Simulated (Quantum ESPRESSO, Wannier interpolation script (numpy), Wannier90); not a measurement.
# 1T MoClI monolayer: anomalous Hall and Nernst conductivities from Wannier functions, part 3 of 3

How large a transverse current does the Berry curvature of 1T MoClI monolayer drive, and how does it follow the filling?

Quantum ESPRESSO and Wannier90; PBE with U = 1 eV on Mo, plane waves, spinors with spin–orbit coupling; Wannier interpolation.

So far. Step 3 (Relaxation): Over 13 geometries the lattice constant goes from 3.765 to 3.811 Å and the thickness between the outer atoms from 3.11 to 3.05 Å; the total force ends at 0.0085 eV/Å. Step 4 (The state with spin–orbit coupling): The run ends ferromagnetic, in the typed pattern.

## (10) Interpolation on dense meshes

Level of this step: Wannier interpolation of PBE+U plane-wave DFT on spinors with spin-orbit coupling, PseudoDojo norm-conserving fully relativistic potentials; rigid bands, intrinsic parts; majority spin along the axis (Wannier interpolation script (numpy)).

The Berry curvature peaks sharply where spin–orbit coupling splits states near the Fermi energy, so the sum is repeated on finer meshes, and a temperature smooths the occupation step.

A script takes Wannier90's subspace and gauge as they are, with no iterations of its own, and reads the exact spin matrices. Pairs of states closer than 0.02 eV are damped in the spin and orbital sums (the key broadening serves the optics alone). Meshes are rounded to multiples of the Wannier mesh, and the results are averaged over the point group, which imposes its zeros and equalities. The cell holds 16.1 Å along the normal, vacuum included. Logs give S/cm of that cell; tables and results give the sheet's conductance, and components with a current or field along the normal have no meaning. The axis is that of the majority spin, which the programs print as a positive magnetization.

File berry.in:

```
seed = w
model = wannier90
reduce_mesh = true
fermi_energy = 1.26105
temperature = 300
threads = 4
electrons = 20
moments = 0.000 -0.000 1.512  0.000 -0.000 0.023  0.000 -0.000 -0.000
meshes = 48 48 1  104 104 1  160 160 1
outer_window = -16.23 18.13
frozen_window = -16.23 3.43
broadening = 0.05
plane = -0.5 -0.5 -0.0  1 0 0  0 1 0
plane_points = 61
node_window = 0.2
node_mesh = 14
filled_bands = 20
```

Launch:

```console
python berry.py berry.in
```

The program printed:

```text
Wannier interpolation of Berry-phase quantities

 bands 94, functions 28, k-points 16 (4 4 1), neighbours 8
 states in the outer window: 80 to 93; frozen: 25 to 27
 subspace: Omega_I = 33.7591 A^2 [...]; least singular value of the projections 1.77e-01; [...]; share on the trial orbitals 0.9252
 total spread 45.3539 A^2
   n      centre (A)                     spread (A^2)
   1    0.0000    0.0000    7.2276     3.3771
   2    0.0000    0.0000    6.9835     2.4151
   3    0.0000    0.0000    8.1710     1.3385
   4    0.0000    0.0000    8.1839     1.5940
   5    0.0000    0.0090    8.1344     1.4895
   6    0.0000    0.0160    8.1198     1.6123
[...]
sums are averaged over 6 operations of the point group (3 with time reversal)
 Fermi level of the model for 20 electrons at 300 K: 1.2712 eV (+10 meV from the typed one)
 model ready after 1 s

 anomalous Hall conductivity at the Fermi level (S/cm)
   mesh            T = 0: yz          zx          xy    |  T: yz          zx          xy       seconds   points summed
   48   48    1          0.0         0.0       -67.7  |         0.0         0.0       -71.0       1.0      2304
  104  104    1          0.0         0.0       -67.5  |         0.0         0.0       -71.0       0.9      2016
  160  160    1          0.0         0.0       -63.5  |         0.0         0.0       -71.1       1.9      4592
 mesh 48 48 1: spin Hall z:xy x:yz y:zx     -35.8      -1.8      -2.5; orbital     -27.1     -55.0      27.7; Nernst   0.000   0.000  -0.199
 mesh 104 104 1: spin Hall z:xy x:yz y:zx     -35.8      -1.8      -2.5; orbital     -27.2     -55.0      27.5; Nernst   0.000   0.000  -0.205
 mesh 160 160 1: spin Hall z:xy x:yz y:zx     -35.9      -1.8      -2.5; orbital     -27.1     -55.0      27.7; Nernst   0.000   0.000  -0.202
 largest part removed by the averaging on the shifted mesh 48 48 1 (noise of model and mesh): ahc 0, shc 0, ohc 1

 at the Fermi level, T = 300 K: states below 20.000, density of states 0.906 /eV a cell
 anomalous Nernst conductivity yz zx xy (A/(m K)):     0.000     0.000    -0.202
 plasma energies xx yy zz (eV):    1.481    1.481    0.000
 spin moment of the model (muB):    0.000    0.000    1.997
 orbital moment about the atoms (muB):   0.0000   0.0000   0.0624
 spin Hall conductivity ((hbar/e) S/cm); rows current, columns field
   x        -0.9        0.0        0.0
             0.0        0.9       -1.8
             0.0        2.5        0.0
   y         0.0        0.9        1.8
             0.9        0.0        0.0
            -2.5        0.0        0.0
   z         0.0      -35.9        0.0
            35.9        0.0        0.0
             0.0        0.0        0.0
 orbital (atom-centred) Hall conductivity ((hbar/e) S/cm); rows current, columns field
   x        70.4        0.0        0.0
             0.0      -70.4      -55.0
             0.0      -27.7        0.0
   y         0.0      -70.4       55.0
           -70.4        0.0        0.0
            27.7        0.0        0.0
   z         0.0      -27.1        0.0
            27.1        0.0        0.0
             0.0        0.0        0.0
 Berry curvature dipole D_ab:   0.0000   0.0001   0.0000  -0.0001   0.0000   0.0000   0.0000   0.0000   0.0000

[...]
curvature map on 61 x 61 points: largest |Omega| x y z (A^2)        1.4        1.6      101.4

 touching points of neighbouring bands within 0.2 eV: 0 found (0 s; the search isn't exhaustive)
    k (fractional)              lower band  E-EF (eV)  Chern number

 hybrid Wannier centres of the lowest 20 bands of the model
   normal  place   least direct gap (eV)   Chern number
   b3      0.0          0.028                 -1

 done after 7 s
```

Run time: 7.9 s. Hardware: 4 threads of Arm Neoverse V1, shared host; peak memory 0.15 GiB.

The model follows the run's bands within 1.5 eV of the Fermi energy to 21 meV r.m.s. and 84 meV at worst, inside the 50 and 400 meV that were set as limits.

On the meshes from coarse to fine the Hall conductance at 300 K reads -0.296, -0.296 and -0.296 e²/h. The last step changes it by under 1 %, so at the Fermi energy the sum has settled for this model.

On the meshes from coarse to fine the spin Hall component z:xy at 300 K reads -0.149, -0.149 and -0.149 (hbar/e) e²/h. The last step changes it by under 1 %, so at the Fermi energy the sum has settled for this model.

The hybrid Wannier centre by k along the second vector; 7 of 20 lines; values in fraction of the first vector:

```tsv
k along the second vector	1	2	3	4	5	6	7
0.000	0.001	0.003	0.024	0.283	0.302	0.309	0.316
0.033	0.001	0.003	0.283	0.303	0.309	0.316	0.333
0.083	0	0.002	0.283	0.305	0.311	0.317	0.333
0.117	0	0.002	0.017	0.284	0.307	0.311	0.319
0.167	0.001	0.031	0.286	0.307	0.311	0.319	0.333
0.200	0	0.006	0.288	0.306	0.311	0.318	0.333
0.233	0.001	0.29	0.304	0.31	0.317	0.333	0.333
0.283	0.001	0.293	0.303	0.308	0.315	0.333	0.334
0.317	0.001	0.294	0.302	0.308	0.313	0.333	0.334
0.367	0.002	0.295	0.301	0.307	0.311	0.333	0.334
0.400	0	0.003	0.296	0.301	0.306	0.31	0.333
0.433	0.001	0.004	0.296	0.301	0.306	0.31	0.333
0.483	0.001	0.004	0.296	0.302	0.305	0.31	0.333
0.517	0.001	0.004	0.296	0.301	0.305	0.31	0.333
0.567	0.001	0.004	0.296	0.301	0.306	0.309	0.333
0.600	0.001	0.003	0.295	0.3	0.306	0.308	0.333
0.633	0	0.003	0.294	0.299	0.306	0.309	0.333
0.683	0.002	0.294	0.303	0.307	0.314	0.333	0.334
0.717	0.001	0.293	0.302	0.307	0.315	0.333	0.333
0.767	0.001	0.291	0.301	0.309	0.315	0.333	0.333
0.800	0.001	0.289	0.301	0.309	0.315	0.332	0.333
0.833	0.001	0.287	0.302	0.31	0.314	0.332	0.333
0.883	0	0.002	0.285	0.3	0.306	0.31	0.33
0.917	0	0.002	0.21	0.284	0.3	0.31	0.321
0.967	0.001	0.003	0.072	0.283	0.301	0.309	0.317
1.000	0.001	0.003	0.024	0.283	0.302	0.309	0.316
```

The lowest 20 bands of the model come within 28 meV of the next, too close against the model's miss for its index to be trusted.

T = 300 K, mesh [160, 160, 1]. The anomalous Hall conductivity, xy by shift of the Fermi energy, zero at the neutral filling:

```tsv
shift of the Fermi energy (eV)	anomalous Hall conductivity, xy (e²/h)
-1.50	0.221
-1.40	0.435
-1.35	0.483
-1.25	0.258
-1.20	0.225
-1.10	0.47
-1.00	0.039
-0.95	0.006
-0.85	-0.001
-0.75	-0.004
-0.70	-0.006
-0.60	-0.01
-0.55	-0.012
-0.45	-0.045
-0.35	-0.202
-0.30	-0.179
-0.20	-0.207
-0.10	-0.468
-0.05	-0.384
0.00	-0.296
0.05	-0.264
0.10	-0.271
0.20	-0.341
0.30	-0.463
0.35	-0.517
0.45	-0.557
0.55	-0.727
0.60	-1.03
0.70	-0.436
0.75	0.088
0.85	-0.444
0.95	-1.12
1.00	-1.52
1.10	-1.37
1.20	-0.214
1.25	-0.196
1.35	0.072
1.40	0.315
1.50	0.569
```

T = 300 K, mesh [160, 160, 1]. Spin Hall conductivity, z:xy against shift of the Fermi energy, zero at the neutral filling:

shift of the Fermi energy (eV), spin Hall conductivity, z:xy ((hbar/e) e²/h) and a bar from the least value:
```
    -1.50     -0.113 #############
    -1.40     -0.222 ##########
    -1.30     -0.247 #########
    -1.20     -0.139 ############
    -1.10     -0.246 #########
    -1.00     -0.022 ###############
    -0.90     -0.002 ################
    -0.80     -0.005 ################
    -0.65     -0.010 ###############
    -0.55     -0.013 ###############
    -0.45     -0.030 ###############
    -0.35     -0.105 #############
    -0.25     -0.078 ##############
    -0.15     -0.194 ###########
    -0.05     -0.191 ###########
     0.00     -0.149 ############
     0.05     -0.135 ############
     0.15     -0.154 ############
     0.25     -0.205 ##########
     0.35     -0.267 #########
     0.45     -0.298 ########
     0.55     -0.387 ######
     0.65     -0.605 
     0.80     -0.557 #
     0.90     -0.168 ###########
     1.00      0.287 #######################
     1.10      0.550 ##############################
     1.20      0.037 #################
     1.30     -0.236 ##########
     1.40     -0.027 ###############
     1.50      0.109 ###################
```

Sign(Ω) log10(1 + |Ω|/Å²), Ω along z of the filled states over k along [1.0, 0.0, 0.0] and k along [0.0, 1.0, 0.0].

Ten even steps from '_' (-1.16) to '@' (1.33), each cell a mean:
```
================================++++++++++++++++++++++++++==
++==============++==============++++++++++++======++++++++++
++++============**##++==========++++++++++++========++++++++
++++++==========++%%%%++==========++++++++++==------====++++
**++++++==========**@@**==========++++++**++====------====++
******++++++======++##****========++++++****++============++
********++==========++****++==========++********++++++++++**
++++****++==::::::--==******++----::::--++****++++++++++++++
++++++++++==::____++************++--__..==++++++++++++++++++
++++++++++++==--::==****************==::--==++++++++++++++++
==================--++****++==++******--====================
====================++##****++==++******====================
==================++************************++==============
================++**##++****##******************++==========
================**%%@@##**++====++**++====++####@@%%**======
================**##**++++======::--::::======++++**##**====
====++++++++======================::__..--==================
====++++++++++======================--::--==================
======++++++++++==================++++++++++++==============
========++++++++==================++++++****++++++==========
============++==================++++++++******++++++========
================================++++++++********++++++++====
```
Columns: k along [1.0, 0.0, 0.0] from -0.5 to 0.5; rows upwards: k along [0.0, 1.0, 0.0] from -0.5 to 0.5.

## (11) A check by hand

The log gives -71.1 S/cm for a cell 16.13 Å high. A sheet's conductance is that value times the height: -71.1 S/cm × 16.13×10⁻⁸ cm = -1.147×10⁻⁵ S. One quantum is e²/h = 3.874×10⁻⁵ S, so the sheet carries -0.296 e²/h, whatever the vacuum.

## (12) What came out

- state: ferromagnetic
- anomalous Hall conductivity at 300 K, σ_xy: -0.296 e²/h
- anomalous Nernst conductivity at 300 K: -0.33 nA/K, in doubt
- spin Hall conductivity z:xy (spin:current,field) at 300 K: -0.149 (hbar/e) e²/h
- Wannier functions: 28, miss along the path 21 meV r.m.s. near the Fermi energy

At 300 K the intrinsic Hall conductivity of the sheet is -0.296 e²/h. The spin Hall conductivity z:xy is -0.149 (hbar/e) e²/h. Within ±1.0 eV this spin Hall component is largest in size, about -0.64, with the Fermi energy shifted by 0.75 eV, and it changes sign in that range; away from zero shift the mesh wasn't checked. In doubt: the Nernst value (not checked against a second model). A shift of the Fermi energy by ±0.1 eV moves the largest component between -0.468 and -0.264 e²/h, so doping, disorder or another functional can change it much. The curvature on the map reaches about 101 Å². In the results only the spin Hall component with the spin along the moments is given; where spin–orbit splittings are small, it also hangs on the damping of close pairs (0.02 eV here). Only the intrinsic part is computed; wherever there are carriers, scattering adds side-jump and skew parts of either sign. The typed magnetic state was kept; it was not shown to be the lowest, and a real sample may order otherwise.

[Logs and program files are shortened in this print: banners, set-up blocks, solver, clock and traceback lines can be left out without a mark of their own.]

[Logs are printed without paths, hosts, clocks, repeated set-up lines and the standing remarks that a program may print on its own settings, such as how far it seeks lower states.]

[Hosts, paths, dates, database ids (printed as entryN), source tags and the programs' standing remarks are cut or masked in the printed files.]

[Where a cell is said to come from a database of computed structures, the database is the Materials Project.]

[Lattice constants of own cells that a recipe calls measured were typed without a cited source.]

[This study's Quantum ESPRESSO runs used version 7.5.]
